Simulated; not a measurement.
# The potential step between two gates: honeycomb InP bilayer, AB

Two oppositely charged gates put a neutral stack in a displacement field D. The voltage between them is D/ε₀ times an electrical distance, shorter than the real one because the stack screens.

**Method.** Plane waves with PAW datasets (the program's set soft_2), PBE-D3(BJ); isolated slab, charged sheets 5 Å from the outer atoms behind model barriers, atoms held. Voltages count from the uncharged case.

| run | D/ε₀ (V/nm) | step in an electron's potential, upper less lower gate (eV) |
| --- | --- | --- |
| run 1 | −1.810 | −1.388 |
| run 2 | 0.000 | 0.000 |
| run 3 | 0.905 | 0.696 |
| run 4 | 1.810 | 1.393 |
| run 5 | 2.714 | 2.091 |
| run 6 | 3.619 | ? |

Q: Estimate the withheld value from the rows shown.

A least-squares line through the 5 rows shown has slope 0.7689 and intercept 0.0019; no row lies more than 0.002 eV off it. The size of the slope, 0.769 nm, is the electrical distance; the sheets are 1.398 nm apart, and screening reaches beyond the outer atoms. At 3.619 it gives 0.7689 × 3.619 + 0.0019 = 2.785 eV, beyond the rows fitted. Rounding and scatter of the rows alone allow about ±0.003 eV there.

The run itself gives 2.789 eV: a miss of +0.004 eV, or 0.1 % of the value. Screening stays linear to within 1 % over this range.

**Limits.** The gates are model sheets, not atoms.

Wall times in the study that this comes from, which may hold more runs than are used here (PBE-D3(BJ), InP, 4 atoms, cutoff 420 eV), all on 4 threads of Arm Neoverse V2, shared host:

| run | k-mesh | runs | wall time |
| --- | --- | --- | --- |
| cell relaxation | 12×12×1 | 1 | 41 s |
| SCF, bands and DOS | 42×42×1 | 3 | 74 to 86 s each |
| SCF and bands | 42×42×1 | 3 | 81 to 90 s each |
